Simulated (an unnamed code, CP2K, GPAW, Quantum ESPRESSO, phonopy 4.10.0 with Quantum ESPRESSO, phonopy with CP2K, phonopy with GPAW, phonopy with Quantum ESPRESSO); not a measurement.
## TlSi (Pm-3m): modes at Γ in several programs

Aim: the zone-centre modes of TlSi (Pm-3m) from the forces on displaced atoms, in more than one program.

Calculated with Quantum ESPRESSO 7.5; DFT LDA, scalar-relativistic, plane waves, JTH PAW pseudopotentials (first level).

The structure was built from a prototype and need not be the compound's stable phase.

**1. The structure**

Symmetry: Pm-3m, No. 221, cubic system. Conventional cell: a = 3.471 Å, b = 3.471 Å, c = 3.471 Å, α = 90.00°, β = 90.00°, γ = 90.00°. Nearest to Si lie 8 Tl at 3.01 Å. Nearest to Tl lie 8 Si at 3.01 Å. Farther neighbours are not listed.

**2. A first look**

A cheap run with smearing and empty bands tells whether the crystal has a gap, which sets the smearing width and the k meshes later on.

This step: DFT LDA, scalar-relativistic, plane waves, PAW; PAW set soft_1 (unnamed code).

input.yaml

```yaml
crystal:
  lattice:
    - [3.47050036, 0.0, 0.0]
    - [0.0, 3.47050036, 0.0]
    - [0.0, 0.0, 3.47050036]
  atoms:
    - { symbol: Si, position: [0.0, 0.0, 0.0] }
    - { symbol: Tl, position: [0.5, 0.5, 0.5] }
kpoints:
  mp_grid: { grid: [6, 6, 6] }
hamiltonian:
  xc: lda
  pseudopotentials: { kind: paw, paw: { folder: soft_1 }, xc_functional: pbe }
scf:
  occupations: { method: gaussian, width: 0.1 }
output:
  forces: true
  stress: true
  eigenvalues: true
```

Started as:

```console
$ dft run input.yaml --threads 2 --pin off --max-ram 5120MiB --backend cpu --events-out ev --progress --plain --runs-dir out
```

Numbers of over 12 decimals in the logs are rounded to 6 here.

The log of the run:

```text
Engine: dft, aarch64-unknown-linux-gnu
Pseudopotentials: kind: paw
Pseudopotential: Si, paw, valence charge 4, recommended cutoff 420 eV (normal), soft_1/Si.paw
Pseudopotential: Tl, paw, valence charge 13, recommended cutoff 420 eV (normal), soft_1/Tl.paw
Functional definition: SPW92
  exchange = slater_x
  correlation = pw_c
Crystal: 2 atoms, lattice volume = 41.800 Å³
Basis set: ecut = 420 eV, 799 PW (Γ)
Bands: 13, of which v1, the nominal top of the filled ones, is band 9 counted from 1 (8 counted from 0)
Symmetry: 48 space group operations
Space group: Pm-3m (ITA 221), of the structure as read, at distance tolerance 3.5e-5 Å
k-points: 20 of 216
Non-local potential: Si, projectors of the file, l = 0: 2, l = 1: 2, l = 2: 1
Non-local potential: Tl, projectors of the file, l = 0: 2, l = 1: 2, l = 2: 2, l = 3: 1
PAW form: soft (Blöchl's): semilocal exchange-correlation on the pseudo side does not see the compensation charge
[...]
E_core_change = -0.057110  (= ΣΔE_core)
  E_smearing   = -0.010863  (= −TS)
  E_closure    = 0.000000  (closes the sum)
  Σ components = -11755.576027   (vs F -11755.576027, Δ=0.00e0)
--- Forces (eV/Å), atoms counted from 1 ---
  atom   1  Si    -0.00000000     0.00000000     0.00000000
  atom   2  Tl     0.00000000     0.00000000    -0.00000000
  max |Σ_I F_I| component: 2.50e-29 eV/Å
--- Stress (GPa, compression-positive) ---
        2.139541       0.000000       0.000000
        0.000000       2.139541       0.000000
        0.000000       0.000000       2.139541
  P = ⅓ Tr σ = 2.1395 GPa (21.395 kbar)
--- Band table (eV; the first three rows and the last of 20) ---
  k-point 0: bands = [... 5 lower, -0.5077, 9.9441, 10.9343, 10.9343, 10.9343, 15.8269, 15.8269, 21.9269, ... 4 higher]
  k-point 1: bands = [... 5 lower, -0.5016, 7.6531, 11.3465, 11.3465, 12.0120, 15.8965, 17.5680, 19.8806, ... 4 higher]
  k-point 2: bands = [... 5 lower, 0.4288, 4.8043, 12.4796, 12.4796, 13.0783, 16.0591, 16.8653, 17.1882, ... 4 higher]
  k-point 19: bands = [... 5 lower, 5.6318, 7.6625, 10.0759, 10.0759, 10.0759, 10.2628, 10.2628, 10.2628, ... 4 higher]
[key lines of the parts left out:]
SCF converged after 6 iterations
Free energy (F): -11755.576027 eV
Fermi energy:    10.855075 eV
```

It took 1.5 s on 2 threads of Arm Neoverse N1, shared host; peak memory 0.25 GiB.

Worked out from the results:

```
pressure          : 2.140 GPa
volume per atom   : 20.90 Å³
gap on the k-mesh : 0 eV
```

No gap opens on this mesh, so smearing is kept; the start stands at 2.1 GPa.

**3. Relaxing the cell, Quantum ESPRESSO LDA**

A level has its own equilibrium cell, which is sought here; levels that aren't relaxed below take the first one's cell. Plane waves with JTH PAW potentials: the basis doesn't move with the atoms and converges with the cutoff.

This step: DFT LDA, scalar-relativistic, plane waves, JTH PAW pseudopotentials (Quantum ESPRESSO 7.5).

relax.py

```python
import os
import numpy as np
from ase.io import read, write
from ase.calculators.espresso import Espresso, EspressoProfile
from ase.constraints import FixSymmetry
from ase.optimize import BFGS
from ase.filters import FrechetCellFilter

def calculator(label):
    return Espresso(profile=EspressoProfile(command='mpirun -n 2 pw.x -nk 2', pseudo_dir=os.path.abspath('pseudo')), directory=label,
                    pseudopotentials={'Si': 'Si.upf', 'Tl': 'Tl.upf'}, kpts=(12, 12, 12),
                    input_data=dict(ecutwfc=54.0, ecutrho=270.0, occupations='smearing', smearing='fd', degauss=0.00735, conv_thr=1e-10,
                                    mixing_beta=0.7, electron_maxstep=200, tprnfor=True, tstress=True))

atoms = read('POSCAR')
atoms.set_constraint(FixSymmetry(atoms, symprec=1e-3))
atoms.calc = calculator('relax')
opt = BFGS(FrechetCellFilter(atoms), trajectory='relax.traj')
if not opt.run(fmax=0.002, steps=80):
    raise RuntimeError('relaxation not converged')
print('cell', atoms.cell.cellpar().round(4), 'volume per atom', round(atoms.get_volume() / len(atoms), 4))
```

POSCAR

```
Si Tl
 1.0000000000000000
     3.4705003600000000    0.0000000000000000    0.0000000000000000
     0.0000000000000000    3.4705003600000000    0.0000000000000000
     0.0000000000000000    0.0000000000000000    3.4705003600000000
 Si  Tl 
   1   1
Direct
  0.0000000000000000  0.0000000000000000  0.0000000000000000
  0.5000000000000000  0.5000000000000000  0.5000000000000000
```

Started as:

```console
$ python relax.py
```

The log of the run:

```text
[clock times left out]
Step          Energy          fmax
BFGS:    0   -11693.971466        0.196309
BFGS:    1   -11693.973351        0.159462
BFGS:    2   -11693.977985        0.002316
BFGS:    3   -11693.978003        0.000137
cell [ 3.4968  3.4968  3.4968 90.     90.     90.    ] volume per atom 21.3794
```

Step by step:

```
step  energy less that of the first step (eV)  volume (Å³)
   1                                   0.0000        41.80
   2                                  -0.0019        41.98
   3                                  -0.0065        42.75
   4                                  -0.0065        42.76
```

```
conventional cell, symmetrised  before  after  change
                         a (Å)   3.471  3.497  +0.8 %
                         b (Å)   3.471  3.497  +0.8 %
                         c (Å)   3.471  3.497  +0.8 %
              volume (Å³/atom)   20.90  21.38  +2.3 %
```

Final coordinates:

```
Si Tl
1.0
     3.49684    0.00000    0.00000
     0.00000    3.49684    0.00000
     0.00000    0.00000    3.49684
Si Tl
1 1
Cartesian
  0.0000 0.0000 0.0000
  1.7484 1.7484 1.7484
```

Worked out from the results:

| Quantity | Value |
| --- | --- |
| volume per atom | 21.38 Å³ |

The cutoff is raised for this step, since the stress converges more slowly than the forces and a low one would shrink the cell.

**4. Displaced cells, Quantum ESPRESSO LDA (own cell)**

At the zone centre all cells move alike, so single atoms of the unit cell are moved, by 0.02 Å along the few directions that symmetry leaves unlike.

forces.py

```python
import os
import numpy as np
from ase.io import read, write
from ase.calculators.espresso import Espresso, EspressoProfile
from glob import glob

def calculator(label):
    return Espresso(profile=EspressoProfile(command='mpirun -n 2 pw.x -nk 2', pseudo_dir=os.path.abspath('pseudo')), directory=label,
                    pseudopotentials={'Si': 'Si.upf', 'Tl': 'Tl.upf'}, kpts=(12, 12, 12),
                    input_data=dict(ecutwfc=40.0, ecutrho=200.0, occupations='smearing', smearing='fd', degauss=0.00735, conv_thr=1e-10,
                                    mixing_beta=0.7, electron_maxstep=200, tprnfor=True, tstress=False))

forces = []
for name in sorted(glob('POSCAR-*')):
    atoms = read(name, format='vasp')
    atoms.calc = calculator(name.replace('POSCAR', 'disp'))
    forces.append(atoms.get_forces())
    print(name, 'energy', round(atoms.get_potential_energy(), 6), 'eV  largest force', round(float(abs(forces[-1]).max()), 5), 'eV/A', flush=True)
np.save('forces.npy', np.array(forces))
```

POSCAR

```
Si Tl
 1.0000000000000000
     3.4968370999999996    0.0000000000000000    0.0000000000000000
     0.0000000000000000    3.4968370999999996    0.0000000000000000
     0.0000000000000000    0.0000000000000000    3.4968370999999996
 Si  Tl 
   1   1
Direct
  0.0000000000000000  0.0000000000000000  0.0000000000000000
  0.5000000000000000  0.5000000000000000  0.5000000000000000
```

displace.py

```python
import phonopy
from phonopy.interface.calculator import read_crystal_structure, write_supercells_with_displacements

cell, info = read_crystal_structure('POSCAR', interface_mode='vasp')
ph = phonopy.Phonopy(cell, supercell_matrix=[1, 1, 1], primitive_matrix='P')
ph.generate_displacements(distance=0.02)
write_supercells_with_displacements('vasp', ph.supercell, ph.supercells_with_displacements)
ph.save('phonopy_disp.yaml')
print(len(ph.supercells_with_displacements), 'displaced supercells of', len(ph.supercell), 'atoms')
```

Started as:

```console
$ python displace.py
$ python forces.py
```

The log of the run:

```text
POSCAR-001 energy -11693.953829 eV  largest force 0.03389 eV/A
POSCAR-002 energy -11693.953828 eV  largest force 0.03342 eV/A
```

The largest force component is 0.034 eV/Å. The forces are taken at 40 Ry, well under the cutoff of the relaxation, so they carry a larger basis error.

**5. Force constants by phonopy, Quantum ESPRESSO LDA (own cell)**

Forces over shifts give the constants, symmetry fills in the rest, and the drift of the forces is removed so that the acoustic modes vanish at Γ.

phonons.py

```python
import numpy as np
import phonopy

ph = phonopy.load('phonopy_disp.yaml', produce_fc=False, is_nac=False)
f = np.load('forces.npy')
ph.forces = f - f.mean(axis=1, keepdims=True)
ph.produce_force_constants()
ph.symmetrize_force_constants()
ph.run_qpoints([[0, 0, 0]])
print('THz', np.round(ph.qpoints.frequencies[0], 3))
ph.set_irreps([0, 0, 0], degeneracy_tolerance=0.05)
ph.show_irreps()
```

Started as:

```console
$ python phonons.py
```

The log of the run:

```text
THz [-0.    -0.     0.     4.081  4.081  4.081]

-------------------------------
  Irreducible representations
-------------------------------
q-point: [0. 0. 0.]
Point group: m-3m
Point group at q-point: m-3m

Original rotation matrices:

     1         2         3         4         5         6
 --------  --------  --------  --------  --------  --------
  1  0  0  -1  0  0   0 -1  0   0  1  0  -1  0  0   1  0  0
  0  1  0   0 -1  0   1  0  0  -1  0  0   0 -1  0   0  1  0
  0  0  1   0  0 -1   0  0  1   0  0 -1   0  0  1   0  0 -1

     7         8         9        10        11        12
 --------  --------  --------  --------  --------  --------
  0  1  0   0 -1  0   1  0  0  -1  0  0   0 -1  0   0  1  0
 -1  0  0   1  0  0   0 -1  0   0  1  0  -1  0  0   1  0  0
  0  0  1   0  0 -1   0  0 -1   0  0  1   0  0 -1   0  0  1

    13        14        15        16        17        18
 --------  --------  --------  --------  --------  --------
 -1  0  0   1  0  0   0  1  0   0 -1  0   0  0  1   0  0 -1
  0  1  0   0 -1  0   1  0  0  -1  0  0   1  0  0  -1  0  0
  0  0 -1   0  0  1   0  0 -1   0  0  1   0  1  0   0 -1  0

    19        20        21        22        23        24
 --------  --------  --------  --------  --------  --------
  0  0  1   0  0 -1   0  0  1   0  0 -1   0  0  1   0  0 -1
  0 -1  0   0  1  0  -1  0  0   1  0  0   0  1  0   0 -1  0
  1  0  0  -1  0  0   0 -1  0   0  1  0  -1  0  0   1  0  0

    25        26        27        28        29        30
 --------  --------  --------  --------  --------  --------
  0  0 -1   0  0  1   0  0 -1   0  0  1   0  0 -1   0  0  1
  1  0  0  -1  0  0   0 -1  0   0  1  0  -1  0  0   1  0  0
  0 -1  0   0  1  0  -1  0  0   1  0  0   0  1  0   0 -1  0

    31        32        33        34        35        36
 --------  --------  --------  --------  --------  --------
  0  0 -1   0  0  1   0  1  0   0 -1  0   1  0  0  -1  0  0
[...]
37        38        39        40        41        42
 --------  --------  --------  --------  --------  --------
[...]
43        44        45        46        47        48
 --------  --------  --------  --------  --------  --------
[...]
Transformation matrix:

 1.000  0.000  0.000
 0.000  1.000  0.000
 0.000  0.000  1.000

Rotation matrices after transformation matrix:

     E         i        C4        S4       C4^2       sgh
 --------  --------  --------  --------  --------  --------
[...]
C4        S4       C4^2       sgh       C2        sgd
 --------  --------  --------  --------  --------  --------
[...]
C4^2       sgh       C2        sgd       C3        S6
 --------  --------  --------  --------  --------  --------
[...]
C2        sgd       C3        S6        C4        S4
 --------  --------  --------  --------  --------  --------
[...]
C3        S6        C2        sgd       C3        S6
 --------  --------  --------  --------  --------  --------
[...]
C4        S4        C3        S6        C4        S4
 --------  --------  --------  --------  --------  --------
[...]
0  1  0   0 -1  0   0  0  1   0  0 -1   0  0  1   0  0 -1
  1  0  0  -1  0  0   1  0  0  -1  0  0   0 -1  0   0  1  0

    C3        S6        C2        sgd       C3        S6
 --------  --------  --------  --------  --------  --------
  0 -1  0   0  1  0  -1  0  0   1  0  0   0 -1  0   0  1  0
  0  0  1   0  0 -1   0  0  1   0  0 -1   0  0 -1   0  0  1
 -1  0  0   1  0  0   0  1  0   0 -1  0   1  0  0  -1  0  0

    C2        sgd       C3        S6        C4        S4
 --------  --------  --------  --------  --------  --------
 -1  0  0   1  0  0   0  1  0   0 -1  0   1  0  0  -1  0  0
  0  0 -1   0  0  1   0  0 -1   0  0  1   0  0 -1   0  0  1
  0 -1  0   0  1  0  -1  0  0   1  0  0   0  1  0   0 -1  0

Character table:

  1 (  -0.000): T1u
    ( 3,   0.0) ( 3, 180.0) ( 1,   0.0) ( 1, 180.0) ( 1, 180.0) ( 1,   0.0)
    ( 1,   0.0) ( 1, 180.0) ( 1, 180.0) ( 1,   0.0) ( 1, 180.0) ( 1,   0.0)
    ( 1, 180.0) ( 1,   0.0) ( 1, 180.0) ( 1,   0.0) ( 0,   0.0) ( 0,   0.0)
    ( 1, 180.0) ( 1,   0.0) ( 0,   0.0) ( 0,   0.0) ( 1,   0.0) ( 1, 180.0)
    ( 0,   0.0) ( 0,   0.0) ( 1, 180.0) ( 1,   0.0) ( 0,   0.0) ( 0,   0.0)
    ( 1,   0.0) ( 1, 180.0) ( 0,   0.0) ( 0,   0.0) ( 1,   0.0) ( 1, 180.0)
    ( 0,   0.0) ( 0,   0.0) ( 1, 180.0) ( 1,   0.0) ( 0,   0.0) ( 0,   0.0)
    ( 1, 180.0) ( 1,   0.0) ( 0,   0.0) ( 0,   0.0) ( 1,   0.0) ( 1, 180.0)

  4 (   4.081): T1u
    ( 3,   0.0) ( 3, 180.0) ( 1,   0.0) ( 1, 180.0) ( 1, 180.0) ( 1,   0.0)
    ( 1,   0.0) ( 1, 180.0) ( 1, 180.0) ( 1,   0.0) ( 1, 180.0) ( 1,   0.0)
    ( 1, 180.0) ( 1,   0.0) ( 1, 180.0) ( 1,   0.0) ( 0,   0.0) ( 0,   0.0)
    ( 1, 180.0) ( 1,   0.0) ( 0,   0.0) ( 0,   0.0) ( 1,   0.0) ( 1, 180.0)
    ( 0,   0.0) ( 0,   0.0) ( 1, 180.0) ( 1,   0.0) ( 0,   0.0) ( 0,   0.0)
    ( 1,   0.0) ( 1, 180.0) ( 0,   0.0) ( 0,   0.0) ( 1,   0.0) ( 1, 180.0)
    ( 0,   0.0) ( 0,   0.0) ( 1, 180.0) ( 1,   0.0) ( 0,   0.0) ( 0,   0.0)
    ( 1, 180.0) ( 1,   0.0) ( 0,   0.0) ( 0,   0.0) ( 1,   0.0) ( 1, 180.0)
```

Worked out from the results:

```
highest optical zone-centre mode (no LO-TO term) : 136.1 cm⁻¹
lowest optical zone-centre mode                  : 136.1 cm⁻¹
```

No LO-TO term; unit eigenvectors of the mass-weighted matrix. Modes at Γ, with each element's share of the kinetic energy:

```
mode  frequency (cm⁻¹)  symmetry  Si %  Tl %
   1               0.0       T1u    12    88
   2               0.0       T1u    12    88
   3               0.0       T1u    12    88
   4             136.1       T1u    88    12
   5             136.1       T1u    88    12
   6             136.1       T1u    88    12
```

Displacements in mode 5 (136.1 cm⁻¹), the largest set to 1:
```
Si1  0.00  0.00  1.00
Tl2  0.00  0.00 -0.14
```

The lowest optical mode at Γ lies at 136 cm⁻¹.

**6. Displaced cells, GPAW LDA**

Plane waves don't move with the atoms and converge with the cutoff; the PAW setups add fixed atomic parts.

This step: DFT LDA, scalar-relativistic, plane waves, GPAW PAW setups (GPAW 26.7.0).

forces.py

```python
import os
import numpy as np
from ase.io import read, write
from gpaw import GPAW, PW, FermiDirac
from glob import glob
from ase.parallel import parprint, world

def calculator(label):
    return GPAW(mode=PW(500), xc='LDA', kpts={'size': (12, 12, 12), 'gamma': True}, occupations=FermiDirac(0.1),
                convergence={'forces': 1e-4, 'density': 1e-7}, maxiter=200, txt=label + '.txt')

forces = []
for name in sorted(glob('POSCAR-*')):
    atoms = read(name, format='vasp')
    atoms.calc = calculator(name.replace('POSCAR', 'disp'))
    forces.append(atoms.get_forces())
    parprint(name, 'energy', round(atoms.get_potential_energy(), 6), 'eV  largest force', round(float(abs(forces[-1]).max()), 5), 'eV/A', flush=True)
if world.rank == 0:
    np.save('forces.npy', np.array(forces))
```

POSCAR is that of step 4.

displace.py is that of step 4.

Started as:

```console
$ python displace.py
$ mpirun -n 2 gpaw python forces.py
```

The log of the run:

```text
POSCAR-001 energy -8.003065 eV  largest force 0.03264 eV/A
POSCAR-002 energy -8.003065 eV  largest force 0.03264 eV/A
```

Worked out from the results:

```
net force left over, by displaced cell : 0, 0 eV/Å
```

The largest force component is 0.033 eV/Å.

[end of part 1 of 2]

[Host names and launcher messages were left out of these logs when they were recorded.]

[Logs are printed without paths, hosts, clocks, repeated set-up lines and the standing remarks that a program may print on its own settings, such as how far it seeks lower states.]

[Hosts, paths, dates, database ids (printed as entryN), source tags and the programs' standing remarks are cut or masked in the printed files.]
